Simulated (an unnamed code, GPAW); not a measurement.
## STM contrast on 1T-MnBrI bilayer, AA

What would a tunnelling microscope show on 1T-MnBrI bilayer, AA?

Calculated with GPAW 26.7.0 and the unnamed code; unnamed-code plane waves; layer without images along its normal, relaxation of atoms and in-plane cell, with D3(BJ) dispersion, in the first sound run; inputs show where later runs differ.

Report form: the programs' logs are mostly left out.

## 1. Starting point

The cell holds 6 atoms: 2 I, 2 Mn and 2 Br. Cell: a = 3.666 Å, b = 3.666 Å, c = 23.509 Å, α = 90.0°, β = 90.0°, γ = 120.0°. Regions: layer 1: 1T-MnBrI, 3 atoms (1 I, 1 Mn and 1 Br); layer 2: 1T-MnBrI, 3 atoms (1 I, 1 Mn and 1 Br). Vacuum lies along c.

## 2. Relaxation

Forces are removed first; all later runs use this geometry.

Input file input.yaml:

```yaml
crystal:
  lattice:
    - [3.666403, 0.0, 0.0]
    - [-1.8332015, 3.1751981385, 0.0]
    - [0.0, 0.0, 23.5090040603]
  atoms:
    - { symbol: I, position: [0.6666666667, 0.3333333333, 0.2977582539] }
    - { symbol: Mn, position: [0.0, 0.0, 0.3711241393], spin: 4.0 }
    - { symbol: Br, position: [0.3333333333, 0.6666666667, 0.4308775481] }
    - { symbol: I, position: [0.6666666667, 0.3333333333, 0.5691224519] }
    - { symbol: Mn, position: [0.0, 0.0, 0.6424883373], spin: 4.0 }
    - { symbol: Br, position: [0.3333333333, 0.6666666667, 0.7022417461] }
  periodic: [true, true, false]
magnetization:
  spin_polarized: true
kpoints:
  mp_grid: { grid: [9, 9, 1] }
hamiltonian:
  xc: pbe
  dispersion: d3bj
scf:
  occupations: { method: fermi_dirac, width: 0.05 }
relax:
  f_tol: 0.01
  max_steps: 90
  cell: {}
```

The run is started by

```bash
$ dft run input.yaml --threads 4 --pin off --max-ram 8192MiB --backend cpu --events-out ev --progress --plain --runs-dir out
```

It took 2.9 min on 4 threads of Arm Neoverse V1, shared host; peak memory 1.4 GiB; 11 min of CPU time.

Step by step:

```csv
step,energy less that of the first step (eV),largest force component (eV/Å),volume (Å³)
1,0.0000,1.5543,498.47
2,-0.8938,1.0085,548.21
3,-1.1086,0.2451,584.93
4,-1.1150,0.1562,581.92
5,-1.1186,0.0050,580.47
6*,-1.1243,0.0055,580.47
7,-1.1243,0.0010,581.24
8*,-1.1244,0.0010,581.24
```

Relaxation steps marked * repeat the geometry before them on a plane-wave basis chosen anew for their cell, so energy and pressure can jump there.

The run keeps the 6 symmetry operations that it works with, so distortions that break them were not tested.

```csv
cell as run,before,after,change
a (Å),3.666,3.959,+8.0 %
b (Å),3.666,3.959,+8.0 %
```

The atoms that moved most (Å, along periodic axes as changes of fractional coordinates times the final cell, across vacuum about the mean position):

```csv
atom,dx,dy,dz,length
Br6,0.000,0.000,0.071,0.071
I1,0.000,0.000,-0.056,0.056
Mn2,0.000,0.000,-0.053,0.053
I4,0.000,0.000,0.027,0.027
Mn5,0.000,0.000,0.026,0.026
Br3,0.000,0.000,-0.016,0.016
```

Final coordinates:

```cif
data_structure
_symmetry_space_group_name_H-M 'P 1'
_symmetry_Int_Tables_number 1
_cell_length_a 3.9591
_cell_length_b 3.9591
_cell_length_c 42.8180
_cell_angle_alpha 90.000
_cell_angle_beta 90.000
_cell_angle_gamma 120.000
_cell_volume 581.24
loop_
_atom_site_label
_atom_site_type_symbol
_atom_site_fract_x
_atom_site_fract_y
_atom_site_fract_z
_atom_site_occupancy
I1 I 0.66667 0.33333 0.16218 1
Mn2 Mn 0.00000 0.00000 0.20253 1
Br3 Br 0.33333 0.66667 0.23620 1
I4 I 0.66667 0.33333 0.31311 1
Mn5 Mn 0.00000 0.00000 0.35335 1
Br6 Br 0.33333 0.66667 0.38723 1
```

Numbers from this step:

```yaml
free_energy: -28395.0540 eV
gap_by_band_count: 0.9030 eV
absolute_magnetization: 9.970 μB
site_moments: 0.1185, 4.384, 0.09947, -0.1160, -4.388, -0.1012 μB
symmetry_operations: 6
```

Site moment by atom:

```csv
atom,site moment (μB)
I1,0.12
Mn2,4.38
Br3,0.10
I4,-0.12
Mn5,-4.39
Br6,-0.10
```

The relaxation lowered the energy of the cell by 1.12 eV.

## 3. Plane waves, PBE

The work function is the vacuum plateau of the electrostatic potential less the Fermi level; a dipole layer lets the two faces have plateaus of their own.

This step: GPAW, PAW setups; slab in vacuum (GPAW 26.7.0).

The cell differs from the one that the last finished run ended in (c 42.818 → 23.636 Å).

Input file run.py:

```python
import json
import numpy as np
from ase import Atoms
from ase.dft.stm import STM
from gpaw import GPAW, PW

slab = Atoms(
    ['I', 'Mn', 'Br', 'I', 'Mn', 'Br'],
    positions=[
        [1.97957, 1.14291, 7.00000],
        [0.00000, -0.00000, 8.72749],
        [-0.00000, 2.28581, 10.16932],
        [1.97957, 1.14291, 13.46255],
        [-0.00000, 0.00000, 15.18561],
        [-0.00000, 2.28581, 16.63614]],
    cell=[[3.95914, 0.0, 0.0], [-1.97957, 3.42872, 0.0], [0.0, 0.0, 23.6361]],
    pbc=[True, True, False],
    magmoms=[0.0, 4.0, 0.0, 0.0, 4.0, 0.0])

slab.calc = GPAW(mode=PW(400), xc='PBE', kpts={'size': (9, 9, 1), 'gamma': True},
                 occupations={'name': 'fermi-dirac', 'width': 0.05}, nbands='160%',
                 convergence={'density': 1e-05}, maxiter=200,
                 poissonsolver={'dipolelayer': 'xy'},
                 symmetry={'tolerance': 1e-3}, txt='slab.txt')
result = {}
energy = slab.get_potential_energy()
fermi = slab.calc.get_fermi_level()
v = slab.calc.get_electrostatic_potential().mean((0, 1)) - fermi
n = slab.calc.get_pseudo_density().mean((0, 1))
L = slab.cell[2, 2]
z = np.arange(len(v)) * L / len(v)
low, high = slab.positions[:, 2].min(), slab.positions[:, 2].max()
below, above = np.interp([low - 4.8, high + 4.8], z, v)
slopes = [np.interp(x, z, np.gradient(v, z)) for x in (low - 4.8, high + 4.8)]
eps = np.array([[slab.calc.get_eigenvalues(k, s) for k in range(len(slab.calc.get_ibz_k_points()))]
                for s in range(slab.calc.get_number_of_spins())]) - fermi
top, bottom = eps[eps < 0].max(), eps[eps > 0].min()
dipole = slab.get_dipole_moment()[2]
print(f'energy {energy:.4f} eV, Fermi level {fermi:.4f} eV, dipole {dipole:.5f} e A')
print(f'potential 4.8 A off the faces, from the Fermi level: lower {below:.4f} eV, upper {above:.4f} eV')
print(f'slope of the potential there: lower {slopes[0]:.5f}, upper {slopes[1]:.5f} eV/A')
print(f'nearest levels on the mesh: {top:.4f} and {bottom:.4f} eV')
print('magnetic moment', round(slab.get_magnetic_moment(), 3))
result.update(energy=energy, fermi=fermi, dipole=dipole, below=below, above=above, slopes=slopes, edges=[top, bottom],
              z=z.tolist(), v=v.tolist(), n=n.tolist(), positions=slab.positions.tolist(),
              forces=slab.get_forces(apply_constraint=False).tolist(), moments=slab.get_magnetic_moments().tolist())

# Images need the states of the whole zone, up to time reversal
slab.calc = slab.calc.fixed_density(symmetry={'point_group': False}, txt='states.txt',
                                    convergence={'bands': 'CBM+2.3'})
stm = STM(slab)
result['stm'] = []
for bias in [-1.5, 2.0]:
    height = high + 4.0
    current = stm.get_averaged_current(bias, height)
    x, y, h = stm.scan(bias, current)
    i, f = divmod(height / L * stm.ldos.shape[2], 1)
    I = abs((1 - f) * stm.ldos[:, :, int(i)] + f * stm.ldos[:, :, int(i) + 1])
    print(f'bias {bias} V: mean current at 4.0 A {current:.4e}, corrugation {np.ptp(h):.4f} A')
    result['stm'].append(dict(bias=bias, current=current, h=(h - high).tolist(), I=I.tolist()))
json.dump(result, open('result.json', 'w'))
```

The run is started by

```bash
$ OMP_NUM_THREADS=1 OPENBLAS_NUM_THREADS=1 python run.py
```

Numbers from this step:

| Quantity | Value |
| --- | --- |
| dipole along the normal | -0.03015 e·Å |
| levels nearest the Fermi level on the mesh | -0.4250, 0.4665 eV from the Fermi level |
| upper work function | 5.063 eV |
| lower work function | 4.659 eV |
| site moments | 0.09646, 4.283, 0.09098, 0.09700, 4.284, 0.08926 μB |
| corrugation -1.5 | 0.3298 Å |
| corrugation 2 | 0.1383 Å |
| upper ionisation energy | 5.488 eV |
| sum of the site moments | 8.940 μB |

Electrostatic potential energy of an electron (without an applied field's), less the Fermi level, planar mean against z:

```csv
z (Å),"electrostatic potential energy of an electron (without an applied field's), less the Fermi level, planar mean (eV)"
0.0,4.86
0.5,4.66
1.0,4.66
1.5,4.66
2.0,4.66
2.5,4.66
3.0,4.66
3.5,4.66
4.0,4.65
4.5,4.62
5.0,4.50
5.5,3.97
6.0,1.68
6.5,-6.61
7.0,-16.6
7.5,-7.78
8.0,-2.63
8.5,-6.69
9.0,-6.45
9.5,-4.01
10.0,-10.7
10.5,-6.71
11.0,1.75
11.5,4.03
12.0,3.93
12.5,1.46
13.0,-7.40
13.5,-16.5
14.0,-6.85
14.5,-2.58
15.0,-6.87
15.5,-5.81
16.0,-3.95
16.5,-10.7
17.0,-5.71
17.5,2.33
18.0,4.50
18.5,4.95
19.0,5.04
19.5,5.06
20.0,5.06
20.5,5.06
21.0,5.06
21.5,5.06
22.0,5.06
22.5,5.06
23.0,5.06
23.5,4.94
```

Table of pseudo valence density, planar mean by z:

```csv
z (Å),"pseudo valence density, planar mean (e/Å³)"
0.00,0
0.63,0
1.27,0
1.90,1.9e-6
2.53,3.8e-6
3.17,3.4e-5
3.80,2.1e-4
4.43,0.00139
5.06,0.00916
5.70,0.0583
6.33,0.249
6.96,0.141
7.60,0.319
8.23,0.435
8.86,1.22
9.50,0.333
10.13,0.293
10.76,0.245
11.40,0.0542
12.03,0.0467
12.66,0.201
13.30,0.179
13.93,0.320
14.56,0.314
15.19,1.35
15.83,0.353
16.46,0.315
17.09,0.285
17.73,0.0727
18.36,0.00986
18.99,0.00133
19.63,1.8e-4
20.26,2.6e-5
20.89,4.1e-6
21.53,0
22.16,0
22.79,0
23.43,0
```

Tip height over the top atom over a1 and a2. Sample bias -1.5 V, constant current at the mean current 4.0 Å over the top atom.

Ten even steps from '0' (3.84 Å) to '9' (4.17 Å):
```
11234456677665443211
12345567787765543211
23455678888765543211
34556889998865543212
44568899998865442222
45678999998765432123
56789999998765421124
56789999987654321234
57889999887543211234
57788888775432000234
56778877654320000234
56666666543200000234
55555555432000000234
44555444320000000234
44444432210000001223
33333221110000011122
22222211222222221122
11111222333333322211
11112234444444432211
11123445555555443211
```
Columns: a1 from 0 to 0.95; rows upwards: a2 from 0 to 0.95.

Local density of states summed over the bias window over a1 and a2. Sample bias -1.5 V, constant height 4.0 Å over the top atom.

Ten even steps from '0' (1.30 × 1e-6 arbitrary) to '9' (3.21 × 1e-6 arbitrary):
```
00122334555543322100
01223455666554322100
12234567777654322100
12345678887654321111
23456889988654321111
23567899987653211011
34578999987543210012
35678999876532100012
45678888765421000012
45677877654310000013
45566665543100000013
34555554321000000012
33444433210000000012
23333322100000000012
22222211000000000011
12221110000000000011
11111100000000000011
00001111111111111110
00001112223322211100
00011223344433221100
```
Columns: a1 from 0 to 0.95; rows upwards: a2 from 0 to 0.95.

Tip height over the top atom over a1 and a2. Sample bias 2 V, constant current at the mean current 4.0 Å over the top atom.

Ten even steps from '_' (3.94 Å) to '@' (4.08 Å):
```
____..::--==++++********++++==--::..____
__..::--==++****######****++==--::..____
..::--==++**############**++==--::......
::--==++**##%%%%%%%%%%##**++==--::......
--==++**##%%%%@@@@%%%%##**++==--::....::
==++**##%%%%@@@@@@%%%%##**++==--::..::--
==++**##%%@@@@@@@@%%##**++==----::::----
++**####%%@@@@@@%%####**++==----::----==
++**####%%%%%%%%####**++==------------==
++**####%%%%%%####**++==----::::::----==
++****########****++==----::::::::----==
++++**********++++==----::::::::::----==
==++++++++++++====----::::::::::::----==
==============------::::::::::::::------
--------------------::::::::::::--------
::::::::::::::::::--::::::::::--::::::::
..............::----------------::......
______......::------------------::......
______....::----============----::....__
______..::--====++++++++++====--::..____
```
Columns: a1 from 0 to 0.95; rows upwards: a2 from 0 to 0.95.

Local density of states summed over the bias window over a1 and a2. Sample bias 2 V, constant height 4.0 Å over the top atom.

Ten even steps from '0' (0.89 × 1e-5 arbitrary) to '9' (1.20 × 1e-5 arbitrary):
```
00112345666654321100
01123456777654321100
11235677887765321100
12356788888765321111
23467899998764321111
34578999998754321112
45678999987654321123
46788999887643322233
56788998876543222234
56778887765432222234
56677776654322222234
45566655443222222234
44455444332222222233
33333333322222222233
22222222222222222222
11111111222222222111
11111111222222221111
00001112333333321110
00001123344443321100
00011234455544321100
```
Columns: a1 from 0 to 0.95; rows upwards: a2 from 0 to 0.95.

Site moment by atom:

```csv
atom,site moment (μB)
I1,0.10
Mn2,4.28
Br3,0.09
I4,0.10
Mn5,4.28
Br6,0.09
```

Force by atom:

```csv
atom,x (eV/Å),y (eV/Å),z (eV/Å),size
I1,0.000,0.000,-0.125,0.125
Mn2,0.000,0.000,-0.029,0.029
Br3,0.000,0.000,-0.001,0.001
I4,0.000,0.000,0.008,0.008
Mn5,0.000,0.000,0.046,0.046
Br6,0.000,0.000,0.103,0.103
```

The layer is gapped, so the Fermi level lies somewhere inside the gap, set by smearing and numerics, and these work functions are no property of the material; the band edges below the vacuum level are. The potential is flat to 1.4e-4 eV/Å where it is read, so the vacuum is wide enough. The geometry is the other program's minimum (found with a dispersion term); here the largest force on a free atom is 0.13 eV/Å.

[end of part 1 of 2]

[Logs are printed without paths, hosts, clocks, repeated set-up lines and the standing remarks that a program may print on its own settings, such as how far it seeks lower states.]

[Hosts, paths, dates, database ids (printed as entryN), source tags and the programs' standing remarks are cut or masked in the printed files.]
